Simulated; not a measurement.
# How many bands does the GW gap of SnS (puckered monolayer (GeS type)) need?, part 2 of 2

Aim: see how the G0W0 gap of SnS (puckered monolayer (GeS type)) on PBE moves with empty bands and screening cutoff, and what each rung costs.

G0W0 on PBE, plane waves, PAW; PAW set soft_1. Known limits of the many-body steps: not at the basis limit; coarse mesh for a sheet; no spin-orbit coupling.

So far. Step 4 (1331 empty bands, screening to 110 eV): Against the run with 6×6×1 mesh, 618 empty bands, screening to 66 eV, PAW set soft_1 files, the gap moves by +0.13 eV. Step 5 (Changing the k mesh: 4×4×1 mesh, 618 empty bands …): Against the run with 6×6×1 mesh, 618 empty bands, screening to 66 eV, PAW set soft_1 files, the gap moves by +0.12 eV, while the start moved by +0.04 eV. A band edge is found at another k point on this mesh.

**6. Changing the k mesh: 2×2×1 mesh, 618 empty bands, screening to 66 eV, PAW set soft_1 files**

Contents of input.yaml:

```yaml
crystal:
  lattice:
    - [4.3204508104, 0.0, 0.0]
    - [0.0, 4.0691825587, 0.0]
    - [0.0, 0.0, 28.9]
  atoms:
    - { symbol: Sn, position: [0.0908277347, 0.0, 0.5493974955] }
    - { symbol: S, position: [0.5091722653, 0.5, 0.5394904104] }
    - { symbol: Sn, position: [0.5908277347, 0.5, 0.4506025045] }
    - { symbol: S, position: [0.0091722653, 0.0, 0.4605095896] }
  periodic: [true, true, false]
kpoints:
  mp_grid: { grid: [2, 2, 1] }
hamiltonian:
  xc: pbe
  pseudopotentials: { kind: paw, paw: { folder: soft_1 } }
scf:
  occupations: { method: fixed }
gw:
  n_empty_bands: 618
  ecut_chi: 66.0
  qp_bands: [v2, c2]
  qp_kpoints: band_edges
  screening: { model: contour_deformation }
```

On the command line:

```sh
dft run input.yaml --threads 3 --pin off --max-ram 92160MiB --backend cuda --events-out ev --progress --plain --runs-dir out --devices 1 --max-vram 13GiB
```

Numbers of over 12 decimals in the logs are rounded to 6 here.

Log:

```text
GPUs: using 1 of 1 available (devices: 1).
[...]
concurrent solve slots: 2 of 3 are kept, ahead of what memory takes: no pass of the eigensolver takes more rounds on 2
[...]
GPU FFT provider: cuFFT
GPU libraries: cuBLAS 13.8.2, cuFFT 12.4.0, cuSOLVER 12.3.4
Crystal: 4 atoms, lattice volume = 508.082 Å³
Basis set: ecut = 420 eV, 9895 PW (Γ)
[...]
2    22     -2.7043    -8.5952    -3.4597   -12.3484  0.7282    -2.4082    -2.4108  root *
     3    19     -6.0846   -16.0385     2.0518   -13.6513  0.7006    -6.4251    -6.4198  root
     3    20     -6.0846   -16.0385     2.0518   -13.6513  0.7006    -6.4251    -6.4198  root
     3    21     -1.0024    -7.1328    -3.5922   -10.9799  0.7452    -0.7447    -0.7476  root
     3    22     -1.0024    -7.1328    -3.5922   -10.9799  0.7452    -0.7447    -0.7476  root
[key lines of the parts left out:]
SCF converged after 9 iterations
Free energy (F): -13853.953164 eV
Fermi energy:    -4.781475 eV
```

Run time: 9.5 s. Hardware: 1 × NVIDIA H100 80GB HBM3 (shared by 6 runs) with 3 threads of AMD EPYC 7R13 (Zen 3), shared host; peak memory 1.9 GiB.

Numbers from this step:

| Property | Result |
| --- | --- |
| bands summed | 638 |
| plane waves in the screening matrix | 591 |
| G0W0 gap on the mesh | 2.092 eV |
| k of the valence top | 0, 0, 0 |
| k of the conduction bottom | 0, 0, 0 |
| starting gap on the mesh | 1.852 eV |
| least direct G0W0 gap on the computed points | 2.092 eV |

Against the run with 4×4×1 mesh, 618 empty bands, screening to 66 eV, PAW set soft_1 files, the gap moves by −0.64 eV, while the start moved by −0.03 eV.

**7. Changing the k mesh: 8×8×1 mesh, 618 empty bands, screening to 66 eV, PAW set soft_1 files**

input.yaml: that of step 6 with these lines changed.

```diff
@@ -12,3 +12,3 @@
 kpoints:
-  mp_grid: { grid: [2, 2, 1] }
+  mp_grid: { grid: [8, 8, 1] }
 hamiltonian:
```

Log:

```text
GPUs: using 1 of 1 available (devices: 1).
[...]
GPU FFT provider: cuFFT
GPU libraries: cuBLAS 13.8.2, cuFFT 12.4.0, cuSOLVER 12.3.4
Crystal: 4 atoms, lattice volume = 508.082 Å³
Basis set: ecut = 420 eV, 9895 PW (Γ)
Bands: 24, of which v1, the nominal top of the filled ones, is band 20 counted from 1 (19 counted from 0)
Symmetry: 4 space group operations
[...]
k-points: 25 of 64 (time reversal used)
[...]
20    22     -2.6969    -8.9771    -2.9178   -12.3629  0.7501    -2.2230    -2.2290  root *
    21    19     -5.0370   -15.9771     1.1836   -14.3344  0.7268    -5.5023    -5.4960  root
    21    20     -5.0370   -15.9771     1.1836   -14.3344  0.7268    -5.5023    -5.4960  root
    21    21     -2.5641    -7.9122    -3.2024   -11.5965  0.7533    -2.0754    -2.0822  root
    21    22     -2.5641    -7.9122    -3.2024   -11.5965  0.7533    -2.0754    -2.0822  root
[key lines of the parts left out:]
SCF converged after 9 iterations
Free energy (F): -13854.353011 eV
Fermi energy:    -4.651922 eV
```

Run time: 4 min. Hardware: 1 × NVIDIA H100 80GB HBM3 (shared by 6 runs) with 3 threads; peak memory 5.3 GiB; 7.1 min of CPU time.

This step gave:

```
bands summed                                 : 638
plane waves in the screening matrix          : 591
G0W0 gap on the mesh                         : 2.361 eV
k of the valence top                         : 0.375, 0, 0
k of the conduction bottom                   : 0, 0.375, 0
starting gap on the mesh                     : 1.547 eV
least direct G0W0 gap on the computed points : 2.470 eV
```

Against the run with 2×2×1 mesh, 618 empty bands, screening to 66 eV, PAW set soft_1 files, the gap moves by +0.27 eV, while the start moved by −0.30 eV. A band edge is found at another k point on this mesh.

**8. The runs together**

Times are wall times on 1 × NVIDIA H100 80GB HBM3 (shared by 6 runs) with 3 threads of AMD EPYC 7R13 (Zen 3), shared host, good to a factor of about two.

| mesh | files | frequency | bands summed | cutoff (eV) | start (eV) | G0W0 (eV) | time | host memory (GiB) |
| --- | --- | --- | --- | --- | --- | --- | --- | --- |
| 6×6×1 | PAW set soft_1 | contour deformation | 238 | 33 | 1.840 | 2.433 | 22 s | 1.9 |
| 6×6×1 | PAW set soft_1 | contour deformation | 638 | 66 | 1.840 | 2.611 | 60 s | 3.7 |
| 6×6×1 | PAW set soft_1 | contour deformation | 1351 | 110 | 1.840 | 2.741 | 2.6 min | 8.4 |
| 4×4×1 | PAW set soft_1 | contour deformation | 638 | 66 | 1.883 | 2.733 | 23 s | 2.6 |
| 2×2×1 | PAW set soft_1 | contour deformation | 638 | 66 | 1.852 | 2.092 | 9.5 s | 1.9 |
| 8×8×1 | PAW set soft_1 | contour deformation | 638 | 66 | 1.547 | 2.361 | 4 min | 5.3 |

How the two edges are built up, in eV (the quasiparticle level is the starting level plus Σx plus Σc less Vxc):

| run | edge | start | Σx | Σc | Vxc | Z | QP |
| --- | --- | --- | --- | --- | --- | --- | --- |
| 238 bands | valence top | -4.76 | -16.65 | 1.49 | -15.13 | 0.74 | -4.79 |
| 238 bands | conduction bottom | -2.92 | -5.39 | -2.75 | -8.71 | 0.77 | -2.36 |
| 638 bands | valence top | -4.76 | -16.65 | 1.13 | -15.13 | 0.73 | -5.15 |
| 638 bands | conduction bottom | -2.92 | -5.39 | -2.93 | -8.71 | 0.77 | -2.54 |
| 1351 bands | valence top | -4.76 | -16.65 | 0.91 | -15.13 | 0.73 | -5.38 |
| 1351 bands | conduction bottom | -2.92 | -5.39 | -3.03 | -8.71 | 0.77 | -2.64 |

**9. Outcome**

| Quantity | Value |
| --- | --- |
| 238 bands, 33 eV | 2.433 eV |
| 638 bands, 66 eV | 2.611 eV |
| 1351 bands, 110 eV | 2.741 eV |
| estimated limit in bands and cutoff | 2.86 eV |
| mesh and start | 6×6×1, PBE |

What this shows: A line in one over the bands through the two highest rungs gives 2.86 eV, +0.12 eV from the top rung; the pair below gives 2.72 eV, so the estimate is still climbing. The rungs stand 0.42 eV (238 bands), 0.25 eV (638 bands) and 0.12 eV (1351 bands) from it. From 238 to 1351 bands the gap moves by +0.31 eV while the time grows 7.2-fold. Σc changes by −0.59 eV at the valence top and −0.28 eV at the conduction bottom, so the valence edge carries most of the change. On the 4×4×1 mesh in place of 6×6×1 the gap differs by +0.12 eV, of which +0.04 eV is already in the start. On the 2×2×1 mesh in place of 6×6×1 the gap differs by −0.52 eV, of which +0.01 eV is already in the start. On the 8×8×1 mesh in place of 6×6×1 the gap differs by −0.25 eV, of which −0.29 eV is already in the start. The 6×6×1 mesh misses a band edge: over a band path and its finer mesh (run apart) the PBE gap is 1.49 eV, so the G0W0 gap over the zone may lie about 0.35 eV below its value on the mesh. The mesh in the plane is coarse for a sheet; gap and any exciton binding can still move on denser ones. The many-body steps are scalar-relativistic: spin-orbit coupling is not in them.

[Paths, hosts, dates, memory and timing lines, banners, echoed tables and standing remarks are left out of the program output.]

[Logs are printed without paths, hosts, clocks, repeated set-up lines and the standing remarks that a program may print on its own settings, such as how far it seeks lower states.]

[Runs of the session that timed out or met a known fault of the program may be left out.]

[Cells called generated may have been cut or substituted from an entry of the Crystallography Open Database or the Materials Project.]

[Hosts, paths, dates, database ids (printed as entryN), source tags and the programs' standing remarks are cut or masked in the printed files.]
